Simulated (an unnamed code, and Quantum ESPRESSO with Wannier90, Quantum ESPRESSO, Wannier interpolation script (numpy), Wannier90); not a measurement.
# Do two codes agree on the Hall response of free-standing square W monolayer, spacing 2.603 A?

Aim: run one cell of free-standing square W monolayer, spacing 2.603 A through two programs and see how far the Hall conductivities agree.

Program: unnamed code, and Quantum ESPRESSO with Wannier90. Level of theory: PBE, plane waves, spinors with spin–orbit coupling; Wannier interpolation. Results are calculated unless marked as measured.

Report form: the programs' logs are mostly left out.

## Step 1: Starting point

The cell holds 1 atom: 1 W. Cell: a = 2.603 Å, b = 2.603 Å, c = 14.000 Å, α = 90.0°, β = 90.0°, γ = 90.0°. model lattice. Vacuum lies along c.

Coordinates:

```cif
data_structure
_symmetry_space_group_name_H-M 'P 1'
_symmetry_Int_Tables_number 1
_cell_length_a 2.6030
_cell_length_b 2.6030
_cell_length_c 14.0000
_cell_angle_alpha 90.000
_cell_angle_beta 90.000
_cell_angle_gamma 90.000
_cell_volume 94.86
loop_
_atom_site_label
_atom_site_type_symbol
_atom_site_fract_x
_atom_site_fract_y
_atom_site_fract_z
_atom_site_occupancy
W1 W 0.00000 0.00000 0.50000 1
```

 

## Step 2: The state with spin–orbit coupling, the unnamed code

Without spin–orbit coupling the anomalous Hall conductivity of a collinear magnet vanishes, so the run uses two-component states. It also sets the energy scale for the windows of the Wannier step. With the coupling on, the direction of the moments lowers the symmetry and decides which components may be finite. A path through the zone is solved too, as a test for the model.

Starting order: parallel moments, majority spin along (0.00, 0.00, 1.00).

File input.yaml:

```yaml
crystal:
  lattice:
    - [2.603, 0.0, 0.0]
    - [0.0, 2.603, 0.0]
    - [0.0, 0.0, 14.0]
  atoms:
    - { symbol: W, position: [0.0, 0.0, 0.5], spin: 1.0, spin_axis: [0.0, 0.0, 1.0] }
kpoints:
  mp_grid: { grid: [8, 8, 1] }
  band_path:
    path: [[0.0, 0.0, 0.0], [0.0, 0.5, 0.0], [0.5, 0.5, 0.0], [0.0, 0.0, 0.0]]
    npoints: 15
scf:
  occupations: { method: fermi_dirac, width: 0.05 }
  n_extra_bands: 14
  max_iter: 120
hamiltonian:
  xc: pbe
  pseudopotentials: { kind: nc_fr }
magnetization:
  noncollinear: true
  spin_orbit: true
basis:
  ecutwfc: 810.0
output:
  write_bands: true
  eigenvalues: true
checkpoint:
  write: ck
```

On the command line:

```
$ dft run input.yaml --threads 2 --pin off --max-ram 6144MiB --backend cpu --events-out ev --progress --plain --runs-dir out
```

Elapsed: 35 s, on 2 threads of Arm Neoverse V2, shared host; peak memory 0.63 GiB; 70 s of CPU time.

Numbers from this step:

```yaml
fermi_energy: -0.5299 eV
magnetization: 0 μB
```

The moments are lost.

The cutoff lies under the one recommended for these potentials, to save time; total energies need not be converged at it.

## Step 3: The Wannier set

Hall sums need up to millions of k-points, far too many to solve directly. Wannier functions carry the Hamiltonian from a coarse mesh to any point. States in the frozen window are kept exactly on the mesh, and the wide outer window gives the s and p orbitals states to project on.

Trial orbitals: W 6s, W 6p and W 5d (18 spinor functions). The windows are counted from the Fermi energy of the run before: outer to 38.0 eV above it, frozen to 3.0 eV.

input.yaml, the sections that differ from step 2:

```yaml
kpoints:
  mp_grid: { grid: [8, 8, 1] }
checkpoint:
  read: ck
  post_process_only: true
output:
  wannier:
    kmesh: [5, 5, 1]
    projections:
      - { species: W, l: s, shell: 6 }
      - { species: W, l: p, shell: 6 }
      - { species: W, l: d, shell: 5 }
    seedname: w
    disentanglement:
      window: [-6.9, 37.47]
      frozen_window: [-6.9, 2.47]
      conv_tol: 1.0e-07
      mix: 1.0
    minimise: true
    conv_tol: 1.0e-05
    max_iter: 1500
    write_tb: true
# crystal, scf, hamiltonian, magnetization, basis: as in step 2
```

Elapsed: 97 s, on 2 threads; peak memory 0.87 GiB.

This step gave:

```
gauge-invariant spread                         : 18.57 Å²
total spread                                   : 22.56 Å²
line searches of the spread                    : 39
subspace iterations                            : 230
mean miss of frozen states between mesh points : 0.02353 eV
```

## Step 4: Berry-phase sums

The spin Berry curvature peaks sharply where spin–orbit coupling splits states near the Fermi energy, so the sum is repeated on finer meshes, and a temperature smooths the occupation step.

A script picks the subspace from the projections, lowers the spread by a short descent, and takes spin and orbital operators from the orthonormalised projections. Pairs of states closer than 0.02 eV are damped in the spin and orbital sums (the key broadening serves the optics alone). Meshes are rounded to multiples of the Wannier mesh, and the results are averaged over the point group, which imposes its zeros and equalities. The tops of the windows are set anew from the energies on the Wannier mesh. The key l_leaves_out drops the listed p shells from the orbital operator. The cell holds 14.0 Å along the normal, vacuum included. Logs give S/cm of that cell; tables and results give the sheet's conductance, and components with a current or field along the normal have no meaning. The axis is that of the majority spin, which the programs print as a positive magnetization.

File berry.in:

```
seed = w
model = projections
fermi_energy = -0.52993
temperature = 300
threads = 2
electrons = 6
meshes = 65 65 1  135 135 1  200 200 1
reduce_mesh = true
outer_window = -6.9 37.37
frozen_window = -6.9 2.47
subspace_iterations = 15
spread_steps = 150
start = atomic
l_leaves_out = 2  # p shells of the metals
broadening = 0.1
bands_file = bands.tsv
path = 0 0 0  0 0.5 0  0.5 0.5 0  0 0 0
check_window = 1.5
```

On the command line:

```
$ python berry.py berry.in
```

Wall time 6.4 s (2 threads); peak memory 0.21 GiB; 9.7 s of CPU time.

The model follows the run's bands within 1.5 eV of the Fermi energy to 26 meV r.m.s. and 98 meV at worst, inside the 50 and 400 meV that were set as limits.

On the meshes from coarse to fine the spin Hall component z:xy at 300 K reads -0.211, -0.219 and -0.215 (hbar/e) e²/h. The last step changes it by about 2 %, so at the Fermi energy the sum has settled for this model.

T = 300 K, mesh [200, 200, 1]. The spin Hall conductivity, z:xy by shift of the Fermi energy, zero at the neutral filling:

shift of the Fermi energy (eV), spin Hall conductivity, z:xy ((hbar/e) e²/h) and a bar from the least value:
```
    -1.50      -1.23 ####
    -1.35      -1.66 
    -1.20      -1.00 #####
    -1.05      -1.17 ####
    -0.95      -0.97 ######
    -0.80      -0.16 ############
    -0.65      -0.13 #############
    -0.50       0.03 ##############
    -0.35      -0.18 ############
    -0.20      -0.27 ############
    -0.05      -0.23 ############
     0.00      -0.21 ############
     0.05      -0.20 ############
     0.20      -0.17 ############
     0.35       0.13 ###############
     0.50       1.13 #######################
     0.65       1.96 ##############################
     0.80       0.91 #####################
     0.95       0.20 ###############
     1.05       0.02 ##############
     1.20      -0.18 ############
     1.35      -0.38 ###########
     1.50      -0.52 #########
```

## Step 5: Self-consistent run, Quantum ESPRESSO

The second program starts from the same cell and the same pattern of moments (typed as fractions of the valence charge, somewhat larger).

Starting order: parallel moments, majority spin along (0.00, 0.00, 1.00).

File scf.in:

```
&control
  calculation = 'scf', prefix = 'w', outdir = './tmp', pseudo_dir = './pseudo'
/
&system
  ibrav = 0, nat = 1, ntyp = 1
  ecutwfc = 63
  occupations = 'smearing', smearing = 'fd', degauss = 0.003675
  nbnd = 29
  noncolin = .true., lspinorb = .true.
  starting_magnetization(1) = 0.107, angle1(1) = 0.0000, angle2(1) = 0.0000
/
&electrons
  conv_thr = 1e-09, mixing_beta = 0.4, mixing_mode = 'plain', electron_maxstep = 100
/
CELL_PARAMETERS angstrom
 2.60300000 0.00000000 0.00000000
 0.00000000 2.60300000 0.00000000
 0.00000000 0.00000000 14.00000000
ATOMIC_SPECIES
 W 1.0 W.upf
ATOMIC_POSITIONS crystal
 W 0.00000000 0.00000000 0.50000000
K_POINTS automatic
 8 8 1 0 0 0
```

On the command line:

```
$ OMP_NUM_THREADS=1 mpirun -n 2 pw.x -nk 2 -in scf.in > scf.out
```

Numbers from this step:

```
Fermi energy           : -0.5299 eV
magnetization          : 0, 0, 0 μB
absolute magnetization : 0 μB
```

The moments are lost.

## Step 6: Non-self-consistent run

This interface needs every point of a uniform mesh, without symmetry, and many empty states for the outer window.

File nscf.in:

```
&control
  calculation = 'nscf', prefix = 'w', outdir = './tmp', pseudo_dir = './pseudo', verbosity = 'low'
/
&system
  ibrav = 0, nat = 1, ntyp = 1
  ecutwfc = 63
  occupations = 'smearing', smearing = 'fd', degauss = 0.003675
  nbnd = 89
  noncolin = .true., lspinorb = .true.
  starting_magnetization(1) = 0.107, angle1(1) = 0.0000, angle2(1) = 0.0000
  nosym = .true., noinv = .true.
/
&electrons
  conv_thr = 1e-09, mixing_beta = 0.4, mixing_mode = 'plain', electron_maxstep = 100, diago_full_acc = .true.
/
CELL_PARAMETERS angstrom
 2.60300000 0.00000000 0.00000000
 0.00000000 2.60300000 0.00000000
 0.00000000 0.00000000 14.00000000
ATOMIC_SPECIES
 W 1.0 W.upf
ATOMIC_POSITIONS crystal
 W 0.00000000 0.00000000 0.50000000
K_POINTS crystal
25
 0.0000000000 0.0000000000 0.0000000000 0.04000000
 0.0000000000 0.2000000000 0.0000000000 0.04000000
 0.0000000000 0.4000000000 0.0000000000 0.04000000
 ... (the rest of the uniform mesh)
```

On the command line:

```
$ OMP_NUM_THREADS=1 mpirun -n 2 pw.x -nk 2 -in nscf.in > nscf.out
```

## Step 7: Overlaps, projections and spin matrices

Overlaps between neighbouring points give spreads and the position operator; the spin matrices serve the spin current.

File pw2wan.in:

```
&inputpp
  outdir = './tmp', prefix = 'w', seedname = 'w'
  write_mmn = .true., write_amn = .true., write_spn = .true., spn_formatted = .true.
/
```

On the command line:

```
$ OMP_NUM_THREADS=1 mpirun -n 2 pw2wannier90.x -in pw2wan.in > pw2wannier90.out
```

## Step 8: Wannier90

The subspace is chosen for smoothness across the zone with the frozen states kept; with no localisation steps the functions are the projections of the trial orbitals on that subspace.

File w.win:

```
num_wann = 18
num_bands = 81
exclude_bands = 1-8
dis_win_max = 28.33
dis_froz_max = 2.47
dis_num_iter = 100
dis_conv_tol = 1e-7
dis_mix_ratio = 0.8
num_iter = 0
conv_tol = 1e-6
conv_window = 4
num_print_cycles = 50
guiding_centres = true
spinors = true
spn_formatted = true
write_u_matrices = true
begin projections
f=0.000000,0.000000,0.500000:s;p;d
end projections
begin unit_cell_cart
ang
 2.60300000 0.00000000 0.00000000
 0.00000000 2.60300000 0.00000000
 0.00000000 0.00000000 14.00000000
end unit_cell_cart
begin atoms_frac
W 0.00000000 0.00000000 0.50000000
end atoms_frac
mp_grid = 5 5 1
begin kpoints
 0.0000000000 0.0000000000 0.0000000000
 0.0000000000 0.2000000000 0.0000000000
 0.0000000000 0.4000000000 0.0000000000
 ... (the rest of the uniform mesh)
end kpoints
```

On the command line:

```
$ OMP_NUM_THREADS=1 mpirun -n 2 wannier90.x w > wannier90.out
```

Wannier90's subspace iteration was stopped at its cap, which is common practice; the check of the interpolation is the first test of the model.

Read from the output:

```
gauge-invariant spread : 20.55 Å²
diagonal spread        : 0.004340 Å²
off-diagonal spread    : 12.57 Å²
total spread           : 33.13 Å²
```

Interpolated by postw90 (geninterp) along a path through the zone, the model misses the run's bands near the Fermi energy by 37 meV r.m.s. (143 meV at most).

## Step 9: Berry-phase sums

The same sums are made on Wannier90's model.

A script takes Wannier90's subspace and gauge as they are, with no iterations of its own, and reads the exact spin matrices. Pairs of states closer than 0.02 eV are damped in the spin and orbital sums (the key broadening serves the optics alone). Meshes are rounded to multiples of the Wannier mesh, and the results are averaged over the point group, which imposes its zeros and equalities. The cell holds 14.0 Å along the normal, vacuum included. Logs give S/cm of that cell; tables and results give the sheet's conductance, and components with a current or field along the normal have no meaning. The axis is that of the majority spin, which the programs print as a positive magnetization.

File berry.in:

```
seed = w
model = wannier90
reduce_mesh = true
fermi_energy = -0.52990
temperature = 300
threads = 2
electrons = 6
meshes = 65 65 1  135 135 1  200 200 1
outer_window = -6.95 28.33
frozen_window = -6.95 2.47
broadening = 0.1
```

On the command line:

```
$ python berry.py berry.in
```

It took 4.2 s on 2 threads; peak memory 0.13 GiB.

Counting electrons on the dense mesh moves the Fermi energy by +20 meV from the typed one; the mesh and smearing of the self-consistent run and the miss of the model all enter. All sums of the script use the moved value.

The model follows the run's bands within 1.5 eV of the Fermi energy to 37 meV r.m.s. and 143 meV at worst, inside the 50 and 400 meV that were set as limits.

On the meshes from coarse to fine the spin Hall component z:xy at 300 K reads -0.263, -0.262 and -0.262 (hbar/e) e²/h. The last step changes it by under 1 %, so at the Fermi energy the sum has settled for this model.

## Step 10: Side by side

Potentials: norm-conserving in the unnamed code, norm-conserving in Quantum ESPRESSO (the same PseudoDojo files). Cutoffs 810 and 857.2 eV, self-consistent meshes 8×8×1 and 8×8×1, smearing 0.05 and 0.05 eV.

| quantity | unnamed code | Quantum ESPRESSO |
| --- | --- | --- |
| spin Hall conductivity ((hbar/e) e²/h) | -0.215 | -0.262 |
| miss along the path near the Fermi energy, r.m.s. (eV) | 0.02563 | 0.0367 |

The runs together. Table of spin Hall conductivity by shift of the Fermi energy, zero at the neutral filling; values in (hbar/e) e²/h:

| shift of the Fermi energy (eV) | unnamed code | Quantum ESPRESSO |
| --- | --- | --- |
| -1.50 | -1.23 | -1.31 |
| -1.40 | -2.04 | -2.09 |
| -1.35 | -1.66 | -1.96 |
| -1.25 | -0.961 | -1.22 |
| -1.20 | -1.00 | -1.17 |
| -1.10 | -1.23 | -1.18 |
| -1.00 | -1.09 | -1.00 |
| -0.95 | -0.966 | -0.864 |
| -0.85 | -0.407 | -0.159 |
| -0.75 | -0.287 | -0.278 |
| -0.70 | -0.265 | -0.242 |
| -0.60 | -0.025 | -0.008 |
| -0.55 | 0.027 | 0.036 |
| -0.45 | -0.014 | -0.02 |
| -0.35 | -0.177 | -0.188 |
| -0.30 | -0.242 | -0.254 |
| -0.20 | -0.269 | -0.284 |
| -0.10 | -0.243 | -0.275 |
| -0.05 | -0.225 | -0.268 |
| 0.00 | -0.215 | -0.262 |
| 0.05 | -0.199 | -0.256 |
| 0.10 | -0.194 | -0.252 |
| 0.20 | -0.165 | -0.235 |
| 0.30 | -0.022 | -0.151 |
| 0.35 | 0.13 | -0.029 |
| 0.45 | 0.703 | 0.439 |
| 0.55 | 1.71 | 1.18 |
| 0.60 | 2.19 | 1.55 |
| 0.70 | 1.61 | 0.705 |
| 0.75 | 1.36 | 0.411 |
| 0.85 | 0.545 | 0.103 |
| 0.95 | 0.203 | -0.059 |
| 1.00 | 0.104 | -0.125 |
| 1.10 | -0.059 | -0.238 |
| 1.20 | -0.179 | -0.334 |
| 1.25 | -0.241 | -0.379 |
| 1.35 | -0.38 | -0.486 |
| 1.40 | -0.45 | -0.527 |
| 1.50 | -0.519 | -0.52 |

## Step 11: By hand

The log gives -72.4 (ħ/e) × S/cm for a cell 14.00 Å high. A sheet's conductance is that value times the height: -72.4 S/cm × 14.00×10⁻⁸ cm = -1.014×10⁻⁵ S. One quantum is e²/h = 3.874×10⁻⁵ S, so the sheet carries -0.262 (ħ/e) × e²/h, whatever the vacuum.

## Step 12: Outcome

| Property | Result |
| --- | --- |
| spin Hall conductivity, the unnamed code | -0.215 (hbar/e) e²/h |
| spin Hall conductivity, Quantum ESPRESSO | -0.262 (hbar/e) e²/h |

The spin Hall conductivities, -0.215 and -0.262, differ by 18 % of the larger, more than the last mesh step of either sum. The cause can lie in the models or in the self-consistent states themselves; these runs don't tell which. Over the scan the two curves (z:xy) lie furthest apart at a shift of 0.75 eV (1.36 against 0.411), which is 43 % of the larger curve's peak. Both models are summed by one script on like meshes, so this tests the states and the Wannier functions, not the sum. The spin operators differ too: projected for the unnamed code, exact for Quantum ESPRESSO. Only the intrinsic part is computed; wherever there are carriers, scattering adds side-jump and skew parts of either sign. The typed moments were lost or fell under 0.15 μB, so the values are those of a state taken as non-magnetic. The atoms were not relaxed.

[Logs and program files are shortened in this print: banners, set-up blocks, solver, clock and traceback lines can be left out without a mark of their own.]

[Logs are printed without paths, hosts, clocks, repeated set-up lines and the standing remarks that a program may print on its own settings, such as how far it seeks lower states.]

[Hosts, paths, dates, database ids (printed as entryN), source tags and the programs' standing remarks are cut or masked in the printed files.]

[Where a cell is said to come from a database of computed structures, the database is the Materials Project.]

[Lattice constants of own cells that a recipe calls measured were typed without a cited source.]

[This study's Quantum ESPRESSO runs used version 7.5.]
